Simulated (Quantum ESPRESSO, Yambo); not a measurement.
# Excitons of SnS2 (1T monolayer) on ever denser meshes, part 3 of 4

Aim: follow the lowest exciton of SnS2 (1T monolayer) as the mesh is refined.

Quantum ESPRESSO 7.5 and Yambo 5.3.0; PBE and many-body steps on it, plane waves. Known limits of the many-body steps: not at the basis limit; no spin-orbit coupling in some runs; bindings not settled in the k mesh.

So far. Step 8 (Empty states on the mesh, 9×9×1 mesh, 76 bands): On this mesh the gap is 1.631 eV. Step 10 (k mesh (9×9×1)): The lowest state lies at 2.271 eV, 1.157 eV under the direct gap.

**11. Empty states on the mesh, 12×12×1 mesh, 76 bands**

This step: Quantum ESPRESSO 7.5; DFT, PBE with spin-orbit coupling, plane waves, norm-conserving pseudopotentials.

File pw.in:

```
&control
  calculation = 'nscf'
  prefix = 'x'
  outdir = 'o'
  pseudo_dir = 'pseudo'
/
&system
  ibrav = 0
  nat = 3
  ntyp = 2
  ecutwfc = 84.0
  nbnd = 76
  force_symmorphic = .true.
  noncolin = .true.
  lspinorb = .true.
/
&electrons
  conv_thr = 1e-9
  electron_maxstep = 80
  diago_full_acc = .true.
  diago_thr_init = 5e-6
/
ATOMIC_SPECIES
  Sn 118.71 Sn.upf
  S 32.06 S.upf
CELL_PARAMETERS angstrom
  3.7049653955 0.0000000001 0.0000000000
  -1.8524826979 3.2085941525 0.0000000000
  0.0000000000 0.0000000000 15.0000000000
ATOMIC_POSITIONS crystal
  Sn 0.0000000000 0.0000000000 0.5000000000
  S 0.3333333333 0.6666666667 0.5986856619
  S 0.6666666667 0.3333333333 0.4013143381
K_POINTS automatic
  12 12 1 0 0 0
```

Command:

```bash
> OMP_NUM_THREADS=1 mpirun -n 16 pw.x -nk 4 -in pw.in > pw.out
```

The program printed:

```text
[banner, memory and clock lines left out]
Program PWSCF v.7.5 starts

     Atomic positions and unit cell read from directory:
     o/x.save/

     Message from routine setup:
     using ibrav=0 with symmetry is DISCOURAGED, use correct ibrav instead

     bravais-lattice index     =            0
     lattice parameter (alat)  =       7.0014  a.u.
     unit-cell volume          =    1203.3357 (a.u.)^3
     number of atoms/cell      =            3
     number of atomic types    =            2
     number of electrons       =        34.00
[...]
14.5715  14.5715  14.9897  14.9898

          k =-0.0000 0.1925 0.0000 ( 15646 PWs)   bands (ev):

  -130.1246-130.1246 -91.1767 -91.1767 -83.6129 -83.6129 -83.6109 -83.6109
[...]
9.5944   9.5944  10.2291  10.2291  10.8507  10.8507  11.4726  11.4726
    12.1600  12.1600  12.7907  12.7907  13.4344  13.4344  13.7835  13.7835
    14.3207  14.3207  14.7846  14.7848

          k =-0.0000 0.2887 0.0000 ( 15644 PWs)   bands (ev):

     [... further k-points ...]

     highest occupied, lowest unoccupied level (ev):    -1.4691    0.0985

     XML data file, pseudopotentials, collected wavefunctions
```

Run time: 31 s. Hardware: 16 MPI ranks of AMD EPYC 7R43, shared host; peak memory 1.9 GiB; 8.1 min of CPU time.

This step gave:

| Quantity | Value |
| --- | --- |
| gap | 1.568 eV |
| k of the valence top | 0, 0.1667, 0 |
| k of the conduction bottom | 0, -0.5, 0 |
| least direct gap | 1.800 eV |
| k points computed | 19 |
| lowest point of the top converged band, above the valence top | 15.28 eV |

On this mesh the gap is 1.568 eV.

**12. Conversion and set-up**

This step: Yambo 5.3.0; conversion and set-up on PBE with spin-orbit coupling, plane waves, norm-conserving pseudopotentials.

Command:

```bash
> (cd o/x.save; p2y > p2y.log; mv SAVE ../..); yambo > setup.log
```

The program printed:

```text
 Yambo, version 5.3.0

 [02] CORE Variables Setup
 =========================

  [02.01] Unit cells
  ==================

  Cell kind             :  HCP
  Atoms in the cell     :  Sn  S
  number of Sn atoms    :  1
  number of S  atoms    :  2

  List of atomic masses
  Mass of Sn    :  118.7100
  Mass of S     :  32.06000

  List of atomic coordinates    : [cc]
  Sn1       :   0.00000   0.00000  14.17295  order 1
  S1       : -0.53904E-09   4.0422       16.970      order 2
  S2       :   3.50068   2.02112  11.37561  order 3

[...]
rlu = crystal or reduced units; cc = cartesian coordinates; iku = interal k-units

 Q [ 1]         [rlu]:  0.000000  0.000000  0.000000
 Q [ 2]         [rlu]: -0.81253E-17  0.83333E-01   0.0000
 Q [ 3]         [rlu]: -0.16251E-16  0.16667       0.0000
[...]
Q [ 8]         [rlu]:  0.083333  0.083333  0.000000
 Q [ 9]         [rlu]:  0.083333  0.166667  0.000000
 Q [10]         [rlu]:  0.083333  0.250000  0.000000
     [... 7 further rows ...]
 Q [18]         [rlu]:  0.250000  0.333333  0.000000
 Q [19]         [rlu]:  0.333333  0.333333  0.000000

  [03.01] X indexes
  =================

   [03.01.01] Sigma indexes
   ========================

 [06] Game Over & Game summary
```

Hardware: 1 MPI rank.

**13. k mesh (12×12×1)**

This step: Bethe-Salpeter equation on PBE with a scissors shift with spin-orbit coupling, plane waves, norm-conserving pseudopotentials.

File bse4.in:

```
optics
bss
bse
em1s
dipoles
rim_cut
rim_w
RandQpts= 3000000
RandGvec= 100 RL
CUTGeo= "slab z"
RandGvecW= 9 RL
Chimod= "HARTREE"
BSKmod= "SEX"
BSEmod= "resonant"
BSSmod= "d"
BSENGexx= 20 Ry
BSENGBlk= 4 Ry
% BSEQptR
 1 | 1 |
%
% BSEBands
 29 | 36 |
%
% BEnRange
 0 | 6 | eV
%
% BDmRange
 0.05 | 0.05 | eV
%
BEnSteps= 121
% BLongDir
 1 | 0 | 0 |
%
% BndsRnXs
 9 | 76 |
%
NGsBlkXs= 4 Ry
% LongDrXs
 1 | 1 | 0 |
%
% KfnQP_E
 1.581 | 1.0 | 1.0 |
%
WRbsWF
FFTGvecs= 38 Ry
```

Command:

```bash
> OMP_NUM_THREADS=4 mpirun -n 4 yambo -F bse4.in -J bse4 -C bse4 > bse4.log
```

The program printed:

```text
 Yambo, version 5.3.0

 [02] CORE Variables Setup
 =========================

  [... cell, symmetries and grids as in the set-up ...]

  [02.05] Energies & Occupations
  ==============================

  [X] === General ===
  [X] Electronic Temperature                        :  0.000000  0.000000 [eV K]
  [X] Bosonic    Temperature                        :  0.000000  0.000000 [eV K]
  [X] Finite Temperature mode                       : no
  [X] El. density                                   :  0.19067E+24 [cm-3]
  [X] Fermi Level                                   : -1.469095 [eV]

  [X] === Gaps and Widths ===
  [X] Conduction Band Min                           :  1.567567 [eV]
  [X] Valence Band Max                              :  0.000000 [eV]
  [X] Filled Bands                                  :   34
  [X] Empty Bands                                   :   35   76
  [X] Direct Gap                                    :  1.800313 [eV]
  [X] Direct Gap localized at k                     :   7
  [X] Indirect Gap                                  :  1.567567 [eV]
  [X] Indirect Gap between kpts                     :   3   7
  [X] Last valence band width                       :  0.556889 [eV]
  [X] 1st conduction band width                     :  1.293134 [eV]

 [03] Transferred momenta grid and indexing
 ==========================================

 [BZ sampling] Q-grid is User defined and/or read from the database

 IBZ Q-points                                      :  19
 BZ  Q-points                                      :  144

 K/Q-points units:
 rlu = crystal or reduced units; cc = cartesian coordinates; iku = interal k-units

 Q [ 1]         [rlu]:  0.000000  0.000000  0.000000
 Q [ 2]         [rlu]: -0.81253E-17  0.83333E-01   0.0000
[...]
0.083333  0.041667  0.000000 [iku]
    q_min[ 2 ]:  0.81253E-17  0.83333E-01   0.0000     [rlu]
    -0.25972E-11  0.83333E-01   0.0000     [iku]
    G-vectors :   9
    G-vectors loaded:   63
    Number of interpolated frequencies:  1

    Evaluating coefficients q = 0

    [09.01.05.02] RIM-W integrals
    =============================

    8 x (sBL volume)        :  0.011452 [a.u.]
    sBZ random points       :  3000000
    Points outside the sBZ  :  24000829
    RL volume               :  0.206136 [a.u.]
    Integrated volume       :  0.206128 [a.u.]

    [09.01.05.03] RIM integrals
    ===========================

    Comparison between head Wc = W - v averages: < Wc > [au] RIM-W/RIM

     < -Wc [Q = 1] > 0.130920E-1 0.145101E-4 * < -Wc [Q = 2] > 0.004084 0.004035
     < -Wc [Q = 3] > 0.001128 0.001121 * < -Wc [Q = 4] > 0.457269E-3 0.454389E-3
     < -Wc [Q = 5] > 0.226985E-3 0.225890E-3 * < -Wc [Q = 6] > 0.128075E-3 0.127595E-3
[...]
< -Wc [Q = 15] > 0.112243E-3 0.112005E-3 * < -Wc [Q = 16] > 0.716663E-4 0.715282E-4
     < -Wc [Q = 17] > 0.118408E-3 0.118179E-3 * < -Wc [Q = 18] > 0.777935E-4 0.776779E-4
     < -Wc [Q = 19] > 0.541972E-4 0.541274E-4

    Comparison between head Wc = W - v averages: < Wc > [au] RIM-W/RIM

     < -Wc [G = 1,G`=0] > 0.130920E-1 0.145101E-4 * < -Wc [G = 2,G`=0] >-0.477899E-3  0.00000
     < -Wc [G = 3,G`=0] >-0.477884E-3  0.00000 * < -Wc [G = 4,G`=0] >-0.416501E-5  0.00000
     < -Wc [G = 5,G`=0] >-0.416617E-5  0.00000 * < -Wc [G = 6,G`=0] > 0.461101E-4  0.00000
     < -Wc [G = 7,G`=0] > 0.461139E-4  0.00000 * < -Wc [G = 8,G`=0] >-0.515522E-5  0.00000
     < -Wc [G = 9,G`=0] >-0.515547E-5  0.00000

    [09.01.05.04] Screened interaction header I/O
    =============================================

    [09.01.05.05] Main kernel loop
    ==============================

    [09.01.05.06] Wave-Function Phases
    ==================================

    [BSE] WF phases found       :  64.47368 [o/o]

   [09.01.06] BSE solver(s) @q1
   ============================

   [09.01.07] Diago Solver @q1
   ===========================

 [12] Game Over & Game summary
```

Numbers from this step:

| Property | Result |
| --- | --- |
| transitions in the window | 1728 |
| direct gap of the transition levels | 3.381 eV |
| lowest state | 2.304 eV |
| first strong exciton (over a fiftieth of the strongest listed) | 2.304 eV |
| binding of the lowest state below the direct gap | 1.077 eV |

The lowest state lies at 2.304 eV, 1.077 eV under the direct gap.

The window of bands is narrower than in the first exciton run, so this row is not like for like with it.

**14. Empty states on the mesh, 15×15×1 mesh, 76 bands**

This step: Quantum ESPRESSO 7.5; DFT, PBE with spin-orbit coupling, plane waves, norm-conserving pseudopotentials.

Changes to pw.in since step 11:

```diff
@@ -34,2 +34,2 @@
 K_POINTS automatic
-  12 12 1 0 0 0
+  15 15 1 0 0 0
```

Command:

```bash
> OMP_NUM_THREADS=1 mpirun -n 16 pw.x -nk 4 -in pw.in > pw.out
```

The program printed:

```text
[banner, memory and clock lines left out]
Program PWSCF v.7.5 starts

     Atomic positions and unit cell read from directory:
     o/x.save/

     Message from routine setup:
     using ibrav=0 with symmetry is DISCOURAGED, use correct ibrav instead

     bravais-lattice index     =            0
     lattice parameter (alat)  =       7.0014  a.u.
     unit-cell volume          =    1203.3357 (a.u.)^3
     number of atoms/cell      =            3
     number of atomic types    =            2
     number of electrons       =        34.00
[...]
14.6953  14.6953  14.9826  14.9826

          k =-0.0000 0.1540 0.0000 ( 15661 PWs)   bands (ev):

  -130.1246-130.1246 -91.1767 -91.1767 -83.6129 -83.6129 -83.6109 -83.6109
[...]
9.5950   9.5950  10.2052  10.2052  10.7206  10.7206  11.2504  11.2504
    12.0254  12.0254  12.3461  12.3461  13.1007  13.1007  13.8195  13.8195
    14.1256  14.1256  14.9788  14.9788

          k =-0.0000 0.2309 0.0000 ( 15634 PWs)   bands (ev):

     [... further k-points ...]

     highest occupied, lowest unoccupied level (ev):    -1.4674    0.1192

     XML data file, pseudopotentials, collected wavefunctions
```

The job ended after 53 s (16 MPI ranks; peak memory 1.9 GiB).

Numbers from this step:

| Item | Value |
| --- | --- |
| gap | 1.587 eV |
| k of the valence top | 0, 0.1333, 0 |
| k of the conduction bottom | 0, 0.4667, 0 |
| least direct gap | 1.817 eV |
| k points computed | 27 |
| lowest point of the top converged band, above the valence top | 15.27 eV |

On this mesh the gap is 1.587 eV.

**15. Conversion and set-up**

This step: Yambo 5.3.0; conversion and set-up on PBE with spin-orbit coupling, plane waves, norm-conserving pseudopotentials.

Command:

```bash
> (cd o/x.save; p2y > p2y.log; mv SAVE ../..); yambo > setup.log
```

The program printed:

```text
 Yambo, version 5.3.0

 [02] CORE Variables Setup
 =========================

  [02.01] Unit cells
  ==================

  Cell kind             :  HCP
  Atoms in the cell     :  Sn  S
  number of Sn atoms    :  1
  number of S  atoms    :  2

  List of atomic masses
  Mass of Sn    :  118.7100
  Mass of S     :  32.06000

  List of atomic coordinates    : [cc]
  Sn1       :   0.00000   0.00000  14.17295  order 1
  S1       : -0.53904E-09   4.0422       16.970      order 2
  S2       :   3.50068   2.02112  11.37561  order 3

[...]
rlu = crystal or reduced units; cc = cartesian coordinates; iku = interal k-units

 Q [ 1]         [rlu]:  0.000000  0.000000  0.000000
 Q [ 2]         [rlu]: -0.65002E-17  0.66667E-01   0.0000
 Q [ 3]         [rlu]: -0.13000E-16  0.13333       0.0000
[...]
Q [ 8]         [rlu]: -0.45502E-16  0.46667       0.0000
 Q [ 9]         [rlu]:  0.066667  0.066667  0.000000
 Q [10]         [rlu]:  0.066667  0.133333  0.000000
     [... 15 further rows ...]
 Q [26]         [rlu]:  0.266667  0.333333  0.000000
 Q [27]         [rlu]:  0.333333  0.333333  0.000000

  [03.01] X indexes
  =================

   [03.01.01] Sigma indexes
   ========================

 [06] Game Over & Game summary
```

**16. k mesh (15×15×1)**

This step: Bethe-Salpeter equation on PBE with a scissors shift with spin-orbit coupling, plane waves, norm-conserving pseudopotentials.

bse5.in, as its differences from bse4.in of step 13:

```diff
@@ -21,3 +21,3 @@
 % BSEBands
- 29 | 36 |
+ 31 | 36 |
 %
```

Command:

```bash
> OMP_NUM_THREADS=4 mpirun -n 4 yambo -F bse5.in -J bse5 -C bse5 > bse5.log
```

The program printed:

```text
 Yambo, version 5.3.0

 [02] CORE Variables Setup
 =========================

  [... cell, symmetries and grids as in the set-up ...]

  [02.05] Energies & Occupations
  ==============================

  [X] === General ===
  [X] Electronic Temperature                        :  0.000000  0.000000 [eV K]
  [X] Bosonic    Temperature                        :  0.000000  0.000000 [eV K]
  [X] Finite Temperature mode                       : no
  [X] El. density                                   :  0.19067E+24 [cm-3]
[...]
< -Wc [G = 5,G`=0] >-0.291330E-5  0.00000 * < -Wc [G = 6,G`=0] > 0.306218E-4  0.00000
     < -Wc [G = 7,G`=0] > 0.306237E-4  0.00000 * < -Wc [G = 8,G`=0] >-0.268999E-5  0.00000
     < -Wc [G = 9,G`=0] >-0.269010E-5  0.00000

    [09.01.05.04] Screened interaction header I/O
    =============================================

    [09.01.05.05] Main kernel loop
    ==============================

    [09.01.05.06] Wave-Function Phases
    ==================================

    [BSE] WF phases found       :  70.16461 [o/o]

   [09.01.06] BSE solver(s) @q1
   ============================

   [09.01.07] Diago Solver @q1
   ===========================

 [12] Game Over & Game summary
```

This step gave:

| Quantity | Value |
| --- | --- |
| transitions in the window | 1800 |
| direct gap of the transition levels | 3.398 eV |
| lowest state | 2.317 eV |
| first strong exciton (over a fiftieth of the strongest listed) | 2.447 eV |
| binding of the lowest state below the direct gap | 1.081 eV |

The lowest state lies at 2.317 eV, 1.081 eV under the direct gap.

The Im polarisability of the sheet has structure finer than the step of the table below, so its rows give means over 0.2 eV, whole bins alone (the curve runs from 0 to 6 eV). Peaks (eV: height): BSE 2.90: 2.04, 3.45: 4.27, 3.80: 2.78, 4.00: 2.33; no electron-hole interaction 3.75: 1.18, 4.10: 2.78, 4.40: 2.47, 4.65: 4.12, 5.00: 2.93.

Sheet polarisability (bohr); field along x; broadening 0.05 eV; transition window only. Limits: finite bands, cutoff and mesh; exciton not shown settled in the k mesh. Table of Im polarisability of the sheet by photon energy; means over each step:

```
photon energy (eV)      BSE  no electron-hole interaction
               0.2  0.00460                       0.00275
               0.4  0.00525                       0.00303
               0.6  0.00604                       0.00337
               0.8  0.00703                       0.00376
               1.0  0.00829                       0.00422
               1.2  0.00995                       0.00478
               1.4   0.0122                       0.00547
               1.6   0.0154                       0.00631
               1.8   0.0201                       0.00738
               2.0   0.0277                       0.00875
               2.2   0.0420                        0.0106
               2.4   0.0767                        0.0131
               2.6    0.282                        0.0167
               2.8     1.35                        0.0223
               3.0     1.31                        0.0323
               3.2    0.830                        0.0562
               3.4     2.77                         0.192
               3.6     2.45                         0.571
               3.8     2.33                          1.05
               4.0     1.91                          1.17
               4.2    0.978                          1.70
               4.4    0.490                          2.14
               4.6    0.117                          2.85
               4.8   0.0510                          2.43
               5.0   0.0319                          2.21
               5.2   0.0226                         0.420
               5.4   0.0170                         0.115
               5.6   0.0134                        0.0591
               5.8   0.0108                        0.0375
```

The window of bands is narrower than in the first exciton run, so this row is not like for like with it.

**17. Empty states on the mesh, 18×18×1 mesh, 76 bands**

This step: Quantum ESPRESSO 7.5; DFT, PBE with spin-orbit coupling, plane waves, norm-conserving pseudopotentials.

Changes to pw.in since step 14:

```diff
@@ -34,2 +34,2 @@
 K_POINTS automatic
-  15 15 1 0 0 0
+  18 18 1 0 0 0
```

Command:

```bash
> OMP_NUM_THREADS=1 mpirun -n 16 pw.x -nk 4 -in pw.in > pw.out
```

The program printed:

```text
[banner, memory and clock lines left out]
Program PWSCF v.7.5 starts

     Atomic positions and unit cell read from directory:
     o/x.save/

     Message from routine setup:
     using ibrav=0 with symmetry is DISCOURAGED, use correct ibrav instead

     bravais-lattice index     =            0
     lattice parameter (alat)  =       7.0014  a.u.
     unit-cell volume          =    1203.3357 (a.u.)^3
     number of atoms/cell      =            3
     number of atomic types    =            2
     number of electrons       =        34.00
[...]
14.7625  14.7625  14.9834  14.9834

          k =-0.0000 0.1283 0.0000 ( 15663 PWs)   bands (ev):

  -130.1246-130.1246 -91.1767 -91.1767 -83.6129 -83.6129 -83.6109 -83.6109
[...]
9.6580   9.6580  10.2336  10.2336  10.5782  10.5782  11.1757  11.1757
    11.9039  11.9039  12.0090  12.0090  12.9007  12.9007  13.5380  13.5380
    14.3225  14.3225  15.0075  15.0077

          k =-0.0000 0.1925 0.0000 ( 15646 PWs)   bands (ev):

     [... further k-points ...]

     highest occupied, lowest unoccupied level (ev):    -1.4691    0.0985

     XML data file, pseudopotentials, collected wavefunctions
```

It took 59 s on 16 MPI ranks; peak memory 1.9 GiB.

Numbers from this step:

* gap: 1.568 eV
* k of the valence top: 0, 0.1667, 0
* k of the conduction bottom: 0, -0.5, 0
* least direct gap: 1.800 eV
* k points computed: 37
* lowest point of the top converged band, above the valence top: 15.27 eV

On this mesh the gap is 1.568 eV.

**18. Conversion and set-up**

This step: Yambo 5.3.0; conversion and set-up on PBE with spin-orbit coupling, plane waves, norm-conserving pseudopotentials.

Command:

```bash
> (cd o/x.save; p2y > p2y.log; mv SAVE ../..); yambo > setup.log
```

The program printed:

```text
 Yambo, version 5.3.0

 [02] CORE Variables Setup
 =========================

  [02.01] Unit cells
  ==================

  Cell kind             :  HCP
  Atoms in the cell     :  Sn  S
  number of Sn atoms    :  1
  number of S  atoms    :  2

  List of atomic masses
  Mass of Sn    :  118.7100
  Mass of S     :  32.06000

  List of atomic coordinates    : [cc]
  Sn1       :   0.00000   0.00000  14.17295  order 1
  S1       : -0.53904E-09   4.0422       16.970      order 2
  S2       :   3.50068   2.02112  11.37561  order 3

[...]
Q [ 1]         [rlu]:  0.000000  0.000000  0.000000
 Q [ 2]         [rlu]: -0.54169E-17  0.55556E-01   0.0000
 Q [ 3]         [rlu]: -0.10834E-16  0.11111       0.0000
[...]
Q [ 8]         [rlu]: -0.37918E-16  0.38889       0.0000
 Q [ 9]         [rlu]: -0.43335E-16  0.44444       0.0000
 Q [10]         [rlu]:  0.48752E-16 -0.50000       0.0000
     [... 25 further rows ...]
 Q [36]         [rlu]:  0.277778  0.333333  0.000000
 Q [37]         [rlu]:  0.333333  0.333333  0.000000

  [03.01] X indexes
  =================

   [03.01.01] Sigma indexes
   ========================

 [06] Game Over & Game summary
```

(Continued in part 4 of 4.)

[Paths, hosts, dates, memory and timing lines, banners, echoed tables and standing remarks are left out of the program output.]

[Logs are printed without paths, hosts, clocks, repeated set-up lines and the standing remarks that a program may print on its own settings, such as how far it seeks lower states.]

[Runs of the session that timed out or met a known fault of the program may be left out.]

[Hosts, paths, dates, database ids (printed as entryN), source tags and the programs' standing remarks are cut or masked in the printed files.]
